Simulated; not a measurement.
# Br on W(110): change of the work function, part 3 of 4

Wanted: Δφ(θ) for Br/W(110), starting from the hollow site.

Plane-wave DFT, PBE, built-in PAW.

So far, work function, upper face (eV): step 2 (the clean slab) 4.84; step 3 (37 atoms, coverage 0.111 ML, cell 3x3) 4.51.

### Step 4. The covered slab, k-mesh 6×6×1, coverage 0.25 ML

System of this step: W16Br (Br/W(110)). The cell holds 17 atoms: 16 W and 1 Br. Its edges and angles: a = 5.473 Å, b = 5.473 Å, c = 27.174 Å, α = 90.0°, β = 90.0°, γ = 70.5°. Vacuum lies along c.

Another coverage, to see how the dipoles act on each other as their distance changes.

input.yaml reads:

```yaml
crystal:
  lattice:
    - [4.468914857, -3.16, 0.0]
    - [4.468914857, 3.16, 0.0]
    - [0.0, 0.0, 27.1744474805]
  atoms:
    - { symbol: W, position: [0.0, 0.0, 0.3311934863] }
    - { symbol: W, position: [0.25, 0.25, 0.4134199025] }
    - { symbol: W, position: [0.0, 0.0, 0.4970401957] }
    - { symbol: W, position: [0.25, 0.25, 0.5777104242] }
    - { symbol: W, position: [0.0, 0.5, 0.3311934863] }
    - { symbol: W, position: [0.25, 0.75, 0.4134199025] }
    - { symbol: W, position: [0.0, 0.5, 0.4970401957] }
    - { symbol: W, position: [0.25, 0.75, 0.5777104242] }
    - { symbol: W, position: [0.5, 0.0, 0.3311934863] }
    - { symbol: W, position: [0.75, 0.25, 0.4134199025] }
    - { symbol: W, position: [0.5, 0.0, 0.4970401957] }
    - { symbol: W, position: [0.75, 0.25, 0.5777104242] }
    - { symbol: W, position: [0.5, 0.5, 0.3311934863] }
    - { symbol: W, position: [0.75, 0.75, 0.4134199025] }
    - { symbol: W, position: [0.5, 0.5, 0.4970401957] }
    - { symbol: W, position: [0.75, 0.75, 0.5777104242] }
    - { symbol: Br, position: [0.42, 0.42, 0.6688065137] }
kpoints:
  mp_grid: { grid: [6, 6, 1] }
hamiltonian:
  xc: pbe
scf:
  occupations: { method: fermi_dirac, width: 0.1 }
  convergence: { dr2_threshold: 1.0e-08 }
efield:
  axis: 3
  dipole_correction: true
  ramp_position: 0.97
  ramp_width: 0.06
relax:
  f_tol: 0.02
  max_steps: 60
  constraints: [{ sites: [0, 1, 4, 5, 8, 9, 12, 13] }]
output:
  dos: { projected: true, e_range: [-8, 4] }
  write_potential: true
  write_density: true
  volumetric_format: npy
  elf: true
```

On the command line:

```console
$ dft run input.yaml --threads 4 --pin off --max-ram 16384MiB --backend cpu --events-out ev --progress --plain --runs-dir out
```

Numbers of over 12 decimals in the logs are rounded to 6 here.

What it wrote:

```text
[...]
Crystal: 17 atoms, lattice volume = 767.503 Å³
Basis set: ecut = 420 eV, 14987 PW (Γ), exchange–correlation on 80×80×384 points (8 copies of the dense FFT grid, shifted against one another)
Bands: 139, of which v1, the nominal top of the filled ones, is band 116 counted from 1 (115 counted from 0)
Symmetry: 2 space group operations
[...]
k-points: 13 of 36 (time reversal used)
[...]
SCF iter   1: F=—  HF=-168931.344112 eV  |F-HF|=—  |Δ(HF+E_count)|=         —  Δρ=9.24e-3  dr2=7.60e0  ethr=1.77e-3  p=0.044 e·Å  D=1.04e-2 V/Å  ΔV_dip=-0.28 eV  dr2_dipole=2.00e-3  V_vac-E_F(+/−)=4.75/5.04 eV  ⟨swp⟩=9.8  Hψ=9436  notcnv=0
[...]
SCF iter  11: F=-168930.993621 eV  HF=-168930.993621 eV  |F-HF|=3.20e-9  |Δ(HF+E_count)|=   1.69e-8  Δρ=3.15e-7  dr2=1.67e-9  ethr=4.33e-12  p=-0.001 e·Å  D=-1.38e-4 V/Å  ΔV_dip=0.00 eV  dr2_dipole=9.50e-12  V_vac-E_F(+/−)=4.91/4.90 eV  ⟨swp⟩=10.9  Hψ=12196  notcnv=0
SCF 1 converged in 11 iterations: F = -168930.993621 eV  dr2 = 1.67e-9
[...]
relax step   1: F+E_penalty+E_count = -168930.99362073 eV  Δ(F+E_penalty+E_count) = +0.000e0 eV  max|allowed force component| = 1.364e0 eV/Å  Δτ_max = 0.0000 Å  (11 SCF iters, accepted)
[...]
SCF iter  10: F=-168931.199991 eV  HF=-168931.199991 eV  |F-HF|=1.19e-8  |Δ(HF+E_count)|=   3.02e-8  Δρ=4.96e-7  dr2=2.96e-9  ethr=4.33e-12  p=0.068 e·Å  D=1.61e-2 V/Å  ΔV_dip=-0.44 eV  dr2_dipole=1.61e-11  V_vac-E_F(+/−)=4.46/4.90 eV  ⟨swp⟩=12.5  Hψ=14357  notcnv=0
SCF 2 converged in 10 iterations: F = -168931.199991 eV  dr2 = 2.96e-9
relax step   2: F+E_penalty+E_count = -168931.19999119 eV  Δ(F+E_penalty+E_count) = -2.064e-1 eV  max|allowed force component| = 1.089e0 eV/Å  Δτ_max = 0.1990 Å  (10 SCF iters, accepted)
SCF iter   1: F=—  HF=-168931.312158 eV  |F-HF|=—  |Δ(HF+E_count)|=         —  Δρ=3.89e-3  dr2=2.47e-1  ethr=1.24e-3  p=0.068 e·Å  D=1.61e-2 V/Å  ΔV_dip=-0.44 eV  dr2_dipole=8.53e-2  V_vac-E_F(+/−)=4.45/4.88 eV  ⟨swp⟩=6.4  Hψ=4641  notcnv=0
[...]
SCF iter  10: F=-168931.281302 eV  HF=-168931.281302 eV  |F-HF|=6.05e-9  |Δ(HF+E_count)|=   1.07e-8  Δρ=2.83e-7  dr2=1.34e-9  ethr=4.33e-12  p=0.111 e·Å  D=2.62e-2 V/Å  ΔV_dip=-0.71 eV  dr2_dipole=1.85e-10  V_vac-E_F(+/−)=4.18/4.90 eV  ⟨swp⟩=12.1  Hψ=13486  notcnv=0
SCF 3 converged in 10 iterations: F = -168931.281302 eV  dr2 = 1.34e-9
[...]
relax step   3: F+E_penalty+E_count = -168931.28130211 eV  Δ(F+E_penalty+E_count) = -8.131e-2 eV  max|allowed force component| = 4.759e-1 eV/Å  Δτ_max = 0.1867 Å  (10 SCF iters, accepted)
[...]
relax step   4: F+E_penalty+E_count = -168931.30234165 eV  Δ(F+E_penalty+E_count) = -2.104e-2 eV  max|allowed force component| = 1.044e-1 eV/Å  Δτ_max = 0.0806 Å  (8 SCF iters, accepted)
[...]
relax step   5: F+E_penalty+E_count = -168931.30407797 eV  Δ(F+E_penalty+E_count) = -1.736e-3 eV  max|allowed force component| = 2.045e-2 eV/Å  Δτ_max = 0.0162 Å  (7 SCF iters, accepted)
SCF iter   1: F=—  HF=-168931.303443 eV  |F-HF|=—  |Δ(HF+E_count)|=         —  Δρ=1.28e-4  dr2=2.19e-4  ethr=5.63e-7  p=0.099 e·Å  D=2.33e-2 V/Å  ΔV_dip=-0.63 eV  dr2_dipole=4.48e-5  V_vac-E_F(+/−)=4.26/4.90 eV  ⟨swp⟩=3.0  Hψ=3506  notcnv=0
[...]
SCF iter   6: F=-168931.304162 eV  HF=-168931.304162 eV  |F-HF|=6.96e-9  |Δ(HF+E_count)|=   4.69e-8  Δρ=4.41e-7  dr2=3.09e-9  ethr=4.33e-12  p=0.100 e·Å  D=2.35e-2 V/Å  ΔV_dip=-0.64 eV  dr2_dipole=9.74e-12  V_vac-E_F(+/−)=4.26/4.90 eV  ⟨swp⟩=11.8  Hψ=13712  notcnv=0
SCF 6 converged in 6 iterations: F = -168931.304162 eV  dr2 = 3.09e-9
relax step   6: F+E_penalty+E_count = -168931.30416198 eV  Δ(F+E_penalty+E_count) = -8.400e-5 eV  max|allowed force component| = 9.476e-3 eV/Å  Δτ_max = 0.0034 Å  (6 SCF iters, accepted)
[...]
SCF converged after 6 iterations
Free energy (F): -168931.304162 eV
[...]
Internal energy: -168930.924328 eV  (E = F + TS)
E sigma→0 (E₀):  -168931.114245 eV
Entropy (-TS):   -0.379834 eV (-22.343 meV/atom)
Fermi energy:    4.844878 eV
Dipole field:    D = 0.023488 V/Å  (p = 0.099623 e·Å, saw-weighted, corrected)
Work function:   Φ+ = 4.2576 eV   Φ− = 4.8959 eV
[...]
--- Forces (eV/Å), atoms counted from 1 ---
  atom   1  W     -0.00179843     0.00000000     0.35688205
  atom   2  W      0.06667057     0.00000000    -0.43488748
  atom   3  W     -0.00286807     0.00000000    -0.00167853
  atom   4  W     -0.00377195     0.00000000     0.00001916
  atom   5  W      0.00066776    -0.00417873     0.39659170
  atom   6  W     -0.02550412     0.02367309    -0.27030144
  atom   7  W      0.00134665     0.00028222     0.00186390
  atom   8  W      0.00788234     0.00053944    -0.00056363
  atom   9  W      0.00066776     0.00417873     0.39659170
  atom  10  W     -0.02550412    -0.02367309    -0.27030144
  atom  11  W      0.00134665    -0.00028222     0.00186390
  atom  12  W      0.00788234    -0.00053944    -0.00056363
  atom  13  W     -0.03282462     0.00000000     0.26911893
  atom  14  W      0.01816090     0.00000000    -0.44147446
  atom  15  W     -0.00166575     0.00000000    -0.00395720
  atom  16  W     -0.00947612     0.00000000     0.00094502
  atom  17  Br    -0.00121535     0.00000000    -0.00014815
  max |Σ_I F_I| component: 3.58e-6 eV/Å
--- Band table (eV; the first three rows and the last of 13) ---
  k-point 0: bands = [... 112 lower, 5.4347, 5.4699, 5.6064, 5.6456, 5.6507, 5.9283, 5.9587, 6.3654, ... 19 higher]
  k-point 1: bands = [... 112 lower, 4.9352, 5.0464, 5.1205, 5.2924, 5.7821, 5.9428, 6.0433, 6.1445, ... 19 higher]
  k-point 2: bands = [... 112 lower, 4.3230, 4.5006, 4.7028, 4.9016, 5.0554, 5.2934, 5.5113, 5.8151, ... 19 higher]
  k-point 12: bands = [... 112 lower, 4.0670, 4.1394, 4.1861, 4.2777, 4.3263, 4.4183, 4.5582, 4.7499, ... 19 higher]
--- Relaxed structure (6 steps of the walk, 6 accepted, 0 SCFs on fresh bases) ---
  F+E_penalty+E_count = -168931.30416198 eV   max|allowed force component| = 9.476e-3 eV/Å
  atoms:
    - { symbol: W, position: [0.0, 0.0, 0.3311934863] }
    - { symbol: W, position: [0.250000, 0.250000, 0.4134199025] }
    - { symbol: W, position: [0.00181968, 0.00181968, 0.496295] }
    - { symbol: W, position: [0.242938, 0.242938, 0.579025] }
    - { symbol: W, position: [0.0, 0.500000, 0.3311934863] }
    - { symbol: W, position: [0.250000, 0.750000, 0.4134199025] }
    - { symbol: W, position: [0.000769087, 0.499517, 0.497243] }
    - { symbol: W, position: [0.254680, 0.752149, 0.578249] }
    - { symbol: W, position: [0.500000, 0.0, 0.3311934863] }
    - { symbol: W, position: [0.750000, 0.250000, 0.4134199025] }
    - { symbol: W, position: [0.499517, 0.000769087, 0.497243] }
    - { symbol: W, position: [0.752149, 0.254680, 0.578249] }
    - { symbol: W, position: [0.500000, 0.500000, 0.3311934863] }
    - { symbol: W, position: [0.750000, 0.750000, 0.4134199025] }
    - { symbol: W, position: [0.499842, 0.499842, 0.496759] }
    - { symbol: W, position: [0.754174, 0.754174, 0.576106] }
    - { symbol: Br, position: [0.419419, 0.419419, 0.656933] }
```

Wall time 4.7 min (4 threads of Arm Neoverse V1, shared host); peak memory 2.9 GiB; 18 min of CPU time.

The steps of the relaxation:

| step | energy less that of the first step (eV) | largest force component (eV/Å) |
| --- | --- | --- |
| 1 | 0.0000 | 1.3643 |
| 2 | -0.2064 | 1.0886 |
| 3 | -0.2877 | 0.4759 |
| 4 | -0.3087 | 0.1044 |
| 5 | -0.3105 | 0.0204 |
| 6 | -0.3105 | 0.0095 |

The run keeps the 2 symmetry operations that it works with, so distortions that break them were not tested.

The atoms that moved most (Å):

| atom | dx | dy | dz | length |
| --- | --- | --- | --- | --- |
| Br17 | -0.005 | 0.000 | -0.323 | 0.323 |
| W4 | -0.063 | 0.000 | 0.036 | 0.073 |
| W16 | 0.037 | 0.000 | -0.044 | 0.057 |
| W8 | 0.031 | -0.008 | 0.015 | 0.035 |
| W12 | 0.031 | 0.008 | 0.015 | 0.035 |
| W3 | 0.016 | 0.000 | -0.020 | 0.026 |
| W15 | -0.001 | 0.000 | -0.008 | 0.008 |
| W11 | 0.001 | 0.004 | 0.006 | 0.007 |

Final coordinates:

```xyz
17
Lattice="4.4689 -3.1600 0.0000 4.4689 3.1600 0.0000 0.0000 0.0000 27.1744" Properties=species:S:1:pos:R:3
W     0.0000    0.0000    9.0000
W     2.2345    0.0000   11.2345
W     0.0163    0.0000   13.4865
W     2.1713    0.0000   15.7347
W     2.2345    1.5800    9.0000
W     4.4689    1.5800   11.2345
W     2.2357    1.5760   13.5123
W     4.4994    1.5720   15.7136
W     2.2345   -1.5800    9.0000
W     4.4689   -1.5800   11.2345
W     2.2357   -1.5760   13.5123
W     4.4994   -1.5720   15.7136
W     4.4689    0.0000    9.0000
W     6.7034    0.0000   11.2345
W     4.4675    0.0000   13.4991
W     6.7407    0.0000   15.6554
Br    3.7487    0.0000   17.8518
```

This step gave:

```
energy at zero smearing        : -168931.1142 eV
work function, upper face      : 4.258 eV
work function, lower face      : 4.896 eV
dipole along the normal        : 0.09962 e·Å
step between the vacuum levels : -0.6383 eV
```

The density of states has structure finer than the step of the table below, so its rows give means over 0.25 eV, whole bins alone (the curve runs from -8 to 1.98 eV). Peaks (eV: height): -3.070: 41.3, -2.920: 29.6, -2.590: 31.5, -2.500: 26.3, -2.050: 31.1, -1.470: 27.3, 1.530: 24.3.

Density of states against energy, zero at the Fermi level; means over each step:

| energy (eV) | density of states (states/eV a cell) |
| --- | --- |
| -7.75 | 1.06 |
| -7.50 | 2.26 |
| -7.25 | 2.09 |
| -7.00 | 2.69 |
| -6.75 | 1.74 |
| -6.50 | 3.85 |
| -6.25 | 5.10 |
| -6.00 | 8.76 |
| -5.75 | 10.4 |
| -5.50 | 11.1 |
| -5.25 | 15.7 |
| -5.00 | 14.3 |
| -4.75 | 14.4 |
| -4.50 | 18.3 |
| -4.25 | 14.7 |
| -4.00 | 13.8 |
| -3.75 | 12.0 |
| -3.50 | 9.71 |
| -3.25 | 20.4 |
| -3.00 | 24.4 |
| -2.75 | 20.2 |
| -2.50 | 23.1 |
| -2.25 | 18.9 |
| -2.00 | 22.3 |
| -1.75 | 19.6 |
| -1.50 | 22.0 |
| -1.25 | 14.0 |
| -1.00 | 13.0 |
| -0.75 | 11.6 |
| -0.50 | 11.8 |
| -0.25 | 10.9 |
| 0.00 | 11.9 |
| 0.25 | 12.1 |
| 0.50 | 11.9 |
| 0.75 | 13.9 |
| 1.00 | 16.7 |
| 1.25 | 17.9 |
| 1.50 | 20.5 |
| 1.75 | 19.0 |

Projected DOS per atom over height of the atomic layer and energy from the Fermi level. Layers: W4 W4 W4 W4 Br from below.

Ten even steps from '0' (0.03 states/eV) to '9' (2.63 states/eV), each cell a mean:
```
34440
44440
42230
31120
31130
31130
41130
62240
53450
44440
55540
35530
22222
22336
34324
13329
12326
12214
00102
00000
00000
00000
```
Columns: height of the atomic layer (Å) from 9 to 17.9; rows upwards: energy from the Fermi level (eV) from -7.96 to 1.95.

Valence density in the ca plane at fractional y = 0.000, with atoms of W within 0.2 Å of it. It is the smooth field of the valence electrons, not physical close to the nuclei.

Ten steps, logarithmic in the rise over the least value, from '0' (0.0 e/Å³) to '9' (5.1 e/Å³), each cell a mean:
```
99864444445899974443332100000000000000000000
88754444444688754444432100000000000000000000
65444444444456544444432100000000000000000000
44444444444444444444432100000000000000000000
66544444444456544444432100000000000000000000
98754444444689854444332100000000000000000000
99864444445899974443332100000000000000000000
99964433445999974443332100000000000000000000
99854444445799864444332100000000000000000000
77544444444577644444432110000000000000000000
55444444444455444445432110000000000000000000
55444444444455444445432110000000000000000000
77644444444577654444432100000000000000000000
99854444445899864444332100000000000000000000
99964433446999974443332100000000000000000000
```
Columns run along c (16.0 Å, from fractional 0.32 to 0.91 of the cell), rows up along a (5.5 Å). Atoms in or near the plane, at fractional coordinates: W at (0.33, 0.00), W at (0.50, 0.00), W at (0.33, 0.50), W at (0.50, 0.50).

Electrostatic potential energy in the ca plane at fractional y = 0.000, with atoms of W within 0.2 Å of it. With pseudopotentials it is smooth inside the atoms' cores, unlike the true potential.

Ten even steps from '0' (-58 eV) to '9' (9 eV), each cell a mean:
```
00268999987200158999999999999999999999999999
23589988998532479999999999999999999999999999
77899988999877789988999999999999999999999999
88999988999988899988999999999999999999999999
67899988999876789988999999999999999999999999
22589988998532478999999999999999999999999999
00268999997200158999999999999999999999999999
00168999997200048999999999999999999999999999
01379999997410268999999999999999999999999999
55789988998754689988999999999999999999999999
88899988999888899988899999999999999999999999
88899988999888899988899999999999999999999999
45789988998754689988999999999999999999999999
01379999997310268999999999999999999999999999
00168999986100048999999999999999999999999999
```
Columns run along c (16.0 Å, from fractional 0.32 to 0.91 of the cell; values clipped at the 3rd and 97th percentile), rows up along a (5.5 Å). Atoms in or near the plane, at fractional coordinates: W at (0.33, 0.00), W at (0.50, 0.00), W at (0.33, 0.50), W at (0.50, 0.50).

ELF in the ca plane at fractional y = 0.000, with atoms of W within 0.2 Å of it. It is the smooth field of the valence electrons, not physical close to the nuclei.

Ten even steps from '0' (0.00) to '9' (0.68), each cell a mean:
```
57846655653976954655677541000000000000000000
99546544663589635655677531000000000000000000
54456555665444446555677521000000000000000000
54566555667554566556776410000000000000000000
54356555565345446555665310000000000000000000
99546544553599735544565200000000000000000000
57846655653975964655664200000000000000000000
24845655654952874655665210000000000000000000
99746644653799944655666310000000000000000000
76446544564367535655676420000000000000000000
54466555566544457655677531000000000000000000
54466555666444457655677631000000000000000000
76446544564467536655677641000000000000000000
99746645653799944655677642000000000000000000
24855655654942864665677642000000000000000000
```
Columns run along c (16.0 Å, from fractional 0.32 to 0.91 of the cell), rows up along a (5.5 Å). Atoms in or near the plane, at fractional coordinates: W at (0.33, 0.00), W at (0.50, 0.00), W at (0.33, 0.50), W at (0.50, 0.50).

The relaxation took 6 steps and lowered the energy by 0.31 eV; the largest force on the free atoms ends at 0.0095 eV/Å.

By hand: a sheet of dipoles makes a step −p/(ε₀A) in the electron's potential. With e/ε₀ = 180.95 V·Å, p = 0.09962 e·Å and A = 28.24 Å², that is −180.95 × (0.09962) / 28.24 = -0.638 eV, and the two vacuum levels of the run differ by -0.638 eV.

The covered face has 4.26 eV, -0.59 eV against the clean one; the bare back face has moved by -0.00 eV, a measure of how thin the slab is.

### Step 5. The covered slab, k-mesh 6×6×1, coverage 0.5 ML

System of this step: W8Br (Br/W(110)). The cell holds 18 atoms: 16 W and 2 Br. Its edges and angles: a = 5.473 Å, b = 5.473 Å, c = 27.174 Å, α = 90.0°, β = 90.0°, γ = 70.5°. Vacuum lies along c.

Another coverage, to see how the dipoles act on each other as their distance changes.

input.yaml: that of step 4 with these lines changed.

```diff
@@ -23,2 +23,3 @@
     - { symbol: Br, position: [0.42, 0.42, 0.6688065137] }
+    - { symbol: Br, position: [0.92, 0.42, 0.6688065137] }
 kpoints:
```

What it wrote:

```text
[...]
Crystal: 18 atoms, lattice volume = 767.503 Å³
Basis set: ecut = 420 eV, 14987 PW (Γ), exchange–correlation on 80×80×384 points (8 copies of the dense FFT grid, shifted against one another)
Bands: 143, of which v1, the nominal top of the filled ones, is band 119 counted from 1 (118 counted from 0)
Symmetry: 2 space group operations
[...]
- { symbol: W, position: [0.500000, 0.500000, 0.3311934863] }
    - { symbol: W, position: [0.750000, 0.750000, 0.4134199025] }
    - { symbol: W, position: [0.500097, 0.500000, 0.496885] }
    - { symbol: W, position: [0.748072, 0.752704, 0.577879] }
    - { symbol: Br, position: [0.251733, 0.499868, 0.662586] }
    - { symbol: Br, position: [0.751733, 0.499868, 0.662586] }
[key lines of the parts left out:]
SCF converged after 7 iterations
Free energy (F): -171714.723546 eV
Fermi energy:    5.253563 eV
Dipole field:    D = 0.029370 V/Å  (p = 0.124571 e·Å, saw-weighted, corrected)
Work function:   Φ+ = 4.0877 eV   Φ− = 4.8858 eV
```

The job ended after 8.3 min (4 threads; peak memory 3.5 GiB; 33 min of CPU time).

(Continued in part 4 of 4.)

[Logs are printed without paths, hosts, clocks, repeated set-up lines and the standing remarks that a program may print on its own settings, such as how far it seeks lower states.]

[Hosts, paths, dates, database ids (printed as entryN), source tags and the programs' standing remarks are cut or masked in the printed files.]

[Maps of the electrostatic potential energy from the program leave out the sawtooth potential of an applied field or a dipole correction, so their vacuum need not be flat; planar profiles and work functions include it.]

[The density of states shown here was stored with 400 of the rows of the run's finer table, so its peaks can read low, often by over a quarter, or be missed, and its means over a window can be off by a tenth or more.]
